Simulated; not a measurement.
**TiB2 in the AlB2 type: phonon-mediated transition temperature**

What Tc do the phonons of TiB2 in the AlB2 type give, and how does it depend on μ*? The cell shown first is a relaxed one, from steps not shown here.

Calculated with an electronic-structure code; DFT PBEsol, scalar-relativistic, plane waves, PAW; PAW set soft_1.

### 1. The cell after earlier relaxation steps

Symmetry: P6/mmm, No. 191, hexagonal system. Conventional cell: a = 3.017 Å, b = 3.017 Å, c = 3.186 Å, α = 90.00°, β = 90.00°, γ = 120.00°. Nearest to Ti lie 12 B at 2.36 Å. B has 3 B at 1.74 Å and 6 Ti at 2.36 Å nearest. Farther neighbours are not listed.

### 2. Electron–phonon run: q 3×3×2, k 9×9×8, scattering 12×12×12

The run that gives the couplings also evaluates McMillan's and Allen and Dynes's formulas and, where asked, the Eliashberg equations, over a range of μ*.

Input file input.yaml:

```yaml
crystal:
  lattice:
    - [3.0167459521, 2.6671e-06, 0.0]
    - [-1.5083752859, 2.6125772977, 0.0]
    - [0.0, 0.0, 3.1863788401]
  atoms:
    - { symbol: Ti, position: [0.0, 0.0, 0.0] }
    - { symbol: B, position: [0.3333333333, 0.6666666667, 0.5] }
    - { symbol: B, position: [0.6666666667, 0.3333333333, 0.5] }
kpoints:
  mp_grid: { grid: [9, 9, 8] }
hamiltonian:
  xc: pbesol
  pseudopotentials: { kind: paw, paw: { folder: soft_1 }, xc_functional: pbe }
scf:
  occupations: { method: methfessel_paxton, width: 0.2 }
output:
  eigenvalues: true
phonons:
  method: dfpt
  qmesh: [3, 3, 2]
  temperatures: { t_max: 1000, t_step: 50 }
  qpath:
    path:
      - [[0.0, 0.0, 0.0], [0.5, 0.0, 0.0], [0.33333333, 0.33333333, 0.0], [0.0, 0.0, 0.0], [0.0, 0.0, 0.5], [0.5, 0.0, 0.5], [0.33333333, 0.33333333, 0.5], [0.0, 0.0, 0.5]]
      - [[0.5, 0.0, 0.5], [0.5, 0.0, 0.0]]
      - [[0.33333333, 0.33333333, 0.5], [0.33333333, 0.33333333, 0.0]]
    npoints: 10
  electrical_resistivity:
    mesh: [12, 12, 12]
    temperatures: [20.0, 50.0, 77.0, 100.0, 150.0, 200.0, 300.0, 400.0, 600.0, 800.0]
  superconductivity: { mesh: [12, 12, 12] }
```

Started as:

```bash
$ dft run input.yaml --threads 4 --pin off --max-ram 12288MiB --backend cpu --events-out ev --progress --plain --runs-dir out
```

Numbers of over 12 decimals in the logs are rounded to 6 here.

The program printed:

```text
Warning: phonons: the dynamical matrix that this run interpolates holds no multipole term above the dipole-dipole one, and a site of this crystal is no centre of inversion, so its interpolated transverse optical and acoustic branches and sound speeds can stay off near Gamma, and the density of states and the thermodynamics with them. What a run solves at a wave vector of phonons.qpoints, Gamma apart, where the deck admits one, is free of this, and under fd what a larger phonons.supercell samples
Engine: dft, x86_64-unknown-linux-gnu
Pseudopotentials: kind: paw
Pseudopotential: Ti, paw, valence charge 12, recommended cutoff 420 eV (normal), soft_1/Ti.paw
Pseudopotential: B, paw, valence charge 3, recommended cutoff 420 eV (normal), soft_1/B.paw
Functional definition: PBEsol
  exchange = pbesol_x
  correlation = pbesol_c
Crystal: 3 atoms, lattice volume = 25.113 Å³
Basis set: ecut = 420 eV, 503 PW (Γ), exchange–correlation on 48×48×48 points (8 copies of the dense FFT grid, shifted against one another)
Bands: 13, of which v1, the nominal top of the filled ones, is band 9 counted from 1 (8 counted from 0)
Symmetry: 24 space group operations
k-points: 60 of 648
Non-local potential: Ti, projectors of the file, l = 0: 3, l = 1: 2, l = 2: 3, l = 3: 1
Non-local potential: B, projectors of the file, l = 0: 2, l = 1: 2, l = 2: 1
PAW form: soft (Blöchl's): semilocal exchange-correlation on the pseudo side does not see the compensation charge
PAW frozen core: Ti, regenerated for the run's functional, and the local potential with it (the file was generated under x = pbe(κ = 0.804, μ = 0.219515), c = pbe(β = 0.066725))
PAW frozen core: B, regenerated for the run's functional, and the local potential with it (the file was generated under x = pbe(κ = 0.804, μ = 0.219515), c = pbe(β = 0.066725))
PAW one-centre angular grid: Ti, 590 points (default); XC on 64 Gauss nodes
PAW one-centre angular grid: B, 110 points (default); XC on 64 Gauss nodes
Initial density: superposition of atomic densities (chi_scale 0.1, normalization cell, long waves kept (reshape's long-wave potential 0.00 eV rms))
Initial wavefunctions: pseudopotential atomic-orbital guess
Functional: x = pbesol(κ = 0.804, μ = 0.123457), c = pbesol(β = 0.046)
SCF iter   1: F=—  HF=-2783.785078 eV  |F-HF|=—  |Δ(HF+E_count)|=         —  Δρ=1.07e-1  dr2=4.55e0  ethr=3.10e-3  ⟨swp⟩=4.4  Hψ=3692  notcnv=0
preconditioner: auto → none  [metal: Δε(μ)=0.043 eV  Ē_g=9.576 eV  σ=0.200 eV  W_gap=0.18  n_scr=8 (ndim 8)  ℏωp=23.4 eV  f_vac=0.000  D(μ)=0.59/eV (n_scr^D=2)  sad-step TF]
SCF iter   2: F=—  HF=-2783.169298 eV  |F-HF|=—  |Δ(HF+E_count)|=   6.16e-1  S|Δr|=    0.00e0  Δρ=7.14e-2  dr2=2.17e0  ethr=3.10e-3  ⟨swp⟩=2.0  Hψ=1491  notcnv=0
SCF iter   3: F=—  HF=-2782.627715 eV  |F-HF|=—  |Δ(HF+E_count)|=   5.42e-1  S|Δr|=    0.00e0  Δρ=8.69e-3  dr2=2.32e-2  ethr=3.10e-3  ⟨swp⟩=3.0  Hψ=1532  notcnv=0
SCF iter   4: F=—  HF=-2782.625423 eV  |F-HF|=—  |Δ(HF+E_count)|=   2.29e-3  S|Δr|=    0.00e0  Δρ=1.07e-3  dr2=2.49e-4  ethr=1.29e-4  ⟨swp⟩=1.8  Hψ=1364  notcnv=0
SCF iter   5: F=—  HF=-2782.625459 eV  |F-HF|=—  |Δ(HF+E_count)|=   3.59e-5  S|Δr|=    0.00e0  Δρ=3.12e-4  dr2=3.79e-5  ethr=1.38e-6  ⟨swp⟩=2.0  Hψ=1082  notcnv=0
SCF iter   6: F=—  HF=-2782.625455 eV  |F-HF|=—  |Δ(HF+E_count)|=   4.66e-6  S|Δr|=    0.00e0  Δρ=8.24e-5  dr2=2.13e-6  ethr=2.11e-7  ⟨swp⟩=2.3  Hψ=1114  notcnv=0
SCF iter   7: F=—  HF=-2782.625451 eV  |F-HF|=—  |Δ(HF+E_count)|=   3.68e-6  S|Δr|=    0.00e0  Δρ=5.70e-6  dr2=6.00e-9  ethr=1.18e-8  ⟨swp⟩=2.7  Hψ=1160  notcnv=0
SCF iter   8: F=—  HF=-2782.625451 eV  |F-HF|=—  |Δ(HF+E_count)|=   3.58e-9  S|Δr|=    0.00e0  Δρ=1.02e-6  dr2=2.55e-10  ethr=3.33e-11  ⟨swp⟩=2.1  Hψ=1246  notcnv=0
SCF iter   9: F=—  HF=-2782.625451 eV  |F-HF|=—  |Δ(HF+E_count)|=  8.82e-11  S|Δr|=    0.00e0  Δρ=2.11e-7  dr2=1.48e-11  ethr=1.41e-12  ⟨swp⟩=2.8  Hψ=1306  notcnv=0
SCF iter  10: F=-2782.625451 eV  HF=-2782.625451 eV  |F-HF|=1.36e-12  |Δ(HF+E_count)|=  5.00e-12  S|Δr|=    0.00e0  Δρ=8.90e-9  dr2=3.26e-14  ethr=1.00e-12  ⟨swp⟩=4.7  Hψ=2723  notcnv=0
SCF 1 converged in 10 iterations: F = -2782.625451 eV  dr2 = 3.26e-14
  greatest PAW one-centre occupation: 0.998 electrons in one spin orbital (limit 2), on the Ti atom at site 0 (counted from 0), in its partial waves of l = 0
Initial density: read from a saved state, or passed on in memory by an earlier SCF of this step, an earlier step, the calling program or the single point that the run made first
[...]
eigensolver tolerance schedule: the retry pair's looser diagonalisation over-reported the residual by 431976.87 of it (diagonalisation noise at 0.26 of the residual, at the tolerance the schedule requests for it); recorded, not acted on — ethr = c·dr2/N_el stays at c = 1.0e-1
preconditioner: auto → none  [metal: Δε(μ)=0.027 eV  Ē_g=8.241 eV  σ=0.200 eV  W_gap=0.12  n_scr=8 (ndim 8)  ℏωp=23.4 eV  f_vac=0.000  D(μ)=0.51/eV (n_scr^D=0)]
[...]
SCF 2 converged in 2 iterations: F = -2782.625451 eV  dr2 = 1.77e-13
phonons: the bands overlap, so this run is a metal and interpolates without the dipole-dipole term. If the crystal is really an insulator or semiconductor, its LO-TO splitting is missing
NSCF: frozen V_eff on 60 k-points
NSCF: frozen V_eff on 205 k-points
DFPT response loops at q = (0, 0, 0) (fractional): preconditioner auto → Kerker (q_TF=auto, 2.581 Å⁻¹) (partly filled bands, converged f_vac=0.000); β = 1.00, the filter's whole step (`scf.mixing.beta` (0.50) is not read by the response loops under this deck's `scf.mixing.preconditioner`; to damp them name `kerker` or `kerker_dos`, under which they read `scf.mixing.beta`, and type it under 1.00, their step now; both keys bind the ground state too); Broyden in place of MSR1
NSCF: frozen V_eff on 410 k-points
DFPT response loops at q = (0, 0, -0.5) (fractional): mixed as the last ones told, above
NSCF: frozen V_eff on 810 k-points
DFPT response loops at q = (0, 0.333333, 0) (fractional): mixed as the last ones told, above
NSCF: frozen V_eff on 810 k-points
DFPT response loops at q = (0, 0.333333, -0.5) (fractional): mixed as the last ones told, above
NSCF: frozen V_eff on 810 k-points
DFPT response loops at q = (0.333333, 0.333333, 0) (fractional): mixed as the last ones told, above
NSCF: frozen V_eff on 810 k-points
DFPT response loops at q = (0.333333, 0.333333, -0.5) (fractional): mixed as the last ones told, above
SCF iter   1: F=—  HF=-2783.785078 eV  |F-HF|=—  |Δ(HF+E_count)|=         —  Δρ=1.07e-1  dr2=4.55e0  ethr=3.10e-3  ⟨swp⟩=4.4  Hψ=3692  notcnv=0
[...]
100.00     3.1772e-1              no     2.7721e-1     2.7721e-1     3.9875e-1       4.9760e-1         3.2014e-1
    150.00      1.3134e0              no      1.1628e0      1.1628e0      1.6147e0        1.6650e0          1.3073e0
    200.00      2.7934e0              no      2.4772e0      2.4772e0      3.4256e0        3.2326e0          2.7734e0
    300.00      6.3616e0              no      5.6464e0      5.6464e0      7.7922e0        6.8321e0          6.3226e0
    400.00      1.0094e1              no      8.9811e0      8.9811e0      1.2320e1        1.0538e1          1.0038e1
    600.00      1.7189e1              no      1.5381e1      1.5381e1      2.0803e1        1.7702e1          1.7085e1
    800.00      2.3761e1              no      2.1360e1      2.1360e1      2.8562e1        2.4628e1          2.3587e1
  mean free path at 20 K (of a tensor a third of its trace): 10999015 nm by what each carries, 4223294 by the Fermi surface alone
  mean free path at 50 K (of a tensor a third of its trace): 52639 nm by what each carries, 28743 by the Fermi surface alone
  Hall coefficient in a weak field at 50 K (a third of the trace): -5.178e-9 m³/C (as a tensor it moves by 11.2 % between the two finest meshes); by each state's relaxation time: -5.279e-9 m³/C; by a constant relaxation time: -3.015e-9 m³/C
  mean free path at 77 K (of a tensor a third of its trace): 4137 nm by what each carries, 2679 by the Fermi surface alone
  Hall coefficient in a weak field at 77 K (a third of the trace): -4.520e-9 m³/C (as a tensor it moves by 13.9 % between the two finest meshes); by each state's relaxation time: -4.550e-9 m³/C; by a constant relaxation time: -3.013e-9 m³/C
  mean free path at 100 K (of a tensor a third of its trace): 1153 nm by what each carries, 810 by the Fermi surface alone
  Hall coefficient in a weak field at 100 K (a third of the trace): -4.081e-9 m³/C (as a tensor it moves by 10.1 % between the two finest meshes); by each state's relaxation time: -4.076e-9 m³/C; by a constant relaxation time: -3.012e-9 m³/C
  mean free path at 150 K (of a tensor a third of its trace): 251 nm by what each carries, 195 by the Fermi surface alone
  Hall coefficient in a weak field at 150 K (a third of the trace): -3.503e-9 m³/C (as a tensor it moves by 3.5 % between the two finest meshes); by each state's relaxation time: -3.474e-9 m³/C; by a constant relaxation time: -3.014e-9 m³/C
  mean free path at 200 K (of a tensor a third of its trace): 111 nm by what each carries, 91.8 by the Fermi surface alone
  Hall coefficient in a weak field at 200 K (a third of the trace): -3.218e-9 m³/C (as a tensor it moves by 0.8 % between the two finest meshes); by each state's relaxation time: -3.184e-9 m³/C; by a constant relaxation time: -3.017e-9 m³/C
  mean free path at 300 K (of a tensor a third of its trace): 46.3 nm by what each carries, 40.3 by the Fermi surface alone
  Hall coefficient in a weak field at 300 K (a third of the trace): -2.983e-9 m³/C (as a tensor it moves by 3.1 % between the two finest meshes); by each state's relaxation time: -2.941e-9 m³/C; by a constant relaxation time: -3.016e-9 m³/C
  mean free path at 400 K (of a tensor a third of its trace): 28.4 nm by what each carries, 25.4 by the Fermi surface alone
  Hall coefficient in a weak field at 400 K (a third of the trace): -2.886e-9 m³/C (as a tensor it moves by 3.8 % between the two finest meshes); by each state's relaxation time: -2.838e-9 m³/C; by a constant relaxation time: -2.992e-9 m³/C
  mean free path at 600 K (of a tensor a third of its trace): 16.2 nm by what each carries, 14.9 by the Fermi surface alone
  Hall coefficient in a weak field at 600 K (a third of the trace): -2.743e-9 m³/C (as a tensor it moves by 4.2 % between the two finest meshes); by each state's relaxation time: -2.683e-9 m³/C; by a constant relaxation time: -2.862e-9 m³/C
  mean free path at 800 K (of a tensor a third of its trace): 11.5 nm by what each carries, 10.8 by the Fermi surface alone
  Hall coefficient in a weak field at 800 K (a third of the trace): -2.542e-9 m³/C (as a tensor it moves by 5.1 % between the two finest meshes); by each state's relaxation time: -2.472e-9 m³/C; by a constant relaxation time: -2.630e-9 m³/C
  the resistivity times a path that all electrons share, by the Fermi surface of the deck's mesh alone (a third of the trace): 2.561e-15 Ω·m²
  not converged in the mesh (λ; λ_tr; the resistivity at 20 K by 99.33 %; the resistivity at 50 K by 73.57 %; the resistivity at 77 K by 58.50 %; the resistivity at 100 K by 53.29 %; the resistivity at 150 K by 48.00 %; the resistivity at 200 K by 45.25 %; the resistivity at 300 K by 42.02 %; the resistivity at 400 K by 39.98 %; the resistivity at 600 K by 37.02 %; the resistivity at 800 K by 34.52 %): between neighb [...]
  vibrations of 18 cells: unjudged by the run; compare a larger repeat
  the changes of the potential over all sites missed a rigid shift's by 0.00 % (the site terms' by 0.04 %)
  between the force constants' wavevectors the phonons are obtained by Fourier interpolation alone: along a vector of fewer than three repeats the shortest translation of the supercell is 6.373 Å, and under 7.500 Å the phonon self-energy is left out by default: enlarge phonons.supercell (under dfpt, phonons.qmesh)
--- Superconductivity: potentials and phonons of a 3×3×2 supercell ---
           mesh         λ    ħω_log (meV)  μ* declared at (meV)
       12×12×12    0.0935          51.674               64.419
          6×6×6    0.0908          55.566               65.422
          3×3×3    0.0831          56.773               70.376
  λ by the species' shares of the modes' patterns: Ti 0.0485, B 0.0449
  with the Fermi level up to 114.3 meV (the hardest mode) off, states and modes as they are: density of states 0.1570 to 0.1889 /eV of one spin and cell, λ 0.0797 to 0.0935
  transition temperature on the deck's mesh (K), isotropic and anisotropic, restricted to the Fermi surface (FSR) and over the full bandwidth (FBW), and the last with the density of states resolved in a narrower window:
        μ*   McMillan   Allen–Dynes      iso. FSR      iso. FBW    aniso. FSR    aniso. FBW  narrow window
      0.08      0.000         0.000    none_found    none_found    none_found    none_found     none_found
      0.10          -             -    none_found    none_found    none_found    none_found     none_found
      0.12          -             -    none_found    none_found    none_found    none_found     none_found
      0.13          -             -    none_found    none_found    none_found    none_found     none_found
      0.14          -             -    none_found    none_found    none_found    none_found     none_found
      0.16          -             -    none_found    none_found    none_found    none_found     none_found
      0.20          -             -    none_found    none_found    none_found    none_found     none_found
  none_found: no transition down to 0.1 K
  isotope coefficients −∂ln Tc/∂ln M under μ* = 0.13, the force constants as they are, of the isotropic transitions restricted to the Fermi surface and over the full bandwidth: Ti - and -, B - and -
  not converged in the mesh (λ): between neighbouring meshes, the two finest first, λ moves by 2.87 % and 8.50 % and the anisotropic transition temperature over the full bandwidth at μ* = 0.13 by nothing (neither mesh has one) and nothing (neither mesh has one); converged means that the two finest part by at most 2.00 % and 5.00 %
  vibrations of 18 cells: unjudged by the run; compare a larger repeat
  the changes of the potential over all sites missed a rigid shift's by 0.00 % (the site terms' by 0.04 %)
  between the force constants' wavevectors the phonons are obtained by Fourier interpolation alone: along a vector of fewer than three repeats the shortest translation of the supercell is 6.373 Å, and under 7.500 Å the phonon self-energy is left out by default: enlarge phonons.supercell (under dfpt, phonons.qmesh)
[key lines of the parts left out:]
SCF converged after 10 iterations
Free energy (F): -2782.625451 eV
Fermi energy:    15.311715 eV
```

Elapsed: 69 s, on 4 threads of Intel Xeon at 2.60GHz (Ice Lake), shared host; peak memory 0.74 GiB.

This step gave:

```
volume per atom                                                                : 8.371 Å³/atom
metallic on mesh                                                               : yes
gap on the k-mesh                                                              : 0 eV
zero point energy                                                              : 0.3111 eV/cell
share of imaginary modes in the plain interpolation between solved wavevectors : 0
highest frequency, solved or plainly interpolated                              : 921.7 cm⁻¹
Debye temperature (second moment)                                              : 1113 K
resistivity at 300 K                                                           : 6.362 μΩ cm, mean of the axes
coupling constant λ                                                            : 0.09347
density of states at the Fermi level                                           : 0.1889 states/eV a spin and cell
log mean phonon energy ħω_log                                                  : 51.67 meV
transport coupling constant λ_tr                                               : 0.1005, 0.1005, 0.1032 (xx, yy, zz)
Drude plasma energy                                                            : 3.576, 3.576, 3.068 eV (xx, yy, zz)
resistivity times mean free path                                               : 22.86, 22.86, 31.12 × 10⁻¹⁶ Ω m² (xx, yy, zz)
second-moment phonon energy ħω₂                                                : 64.42 meV
```

An empty cell: under 1 mK by a formula, or no transition down to the floor of the Eliashberg search. Transition temperatures:

```tsv
μ*	McMillan Tc (K)	Allen–Dynes Tc (K)
0.08	-	-
0.1	-	-
0.12	-	-
0.13	-	-
0.14	-	-
0.16	-	-
0.2	-	-
```

(Continued in part 2 of 2.)

[Logs are printed without paths, hosts, clocks, repeated set-up lines and the standing remarks that a program may print on its own settings, such as how far it seeks lower states.]

[Hosts, paths, dates, database ids (printed as entryN), source tags and the programs' standing remarks are cut or masked in the printed files.]
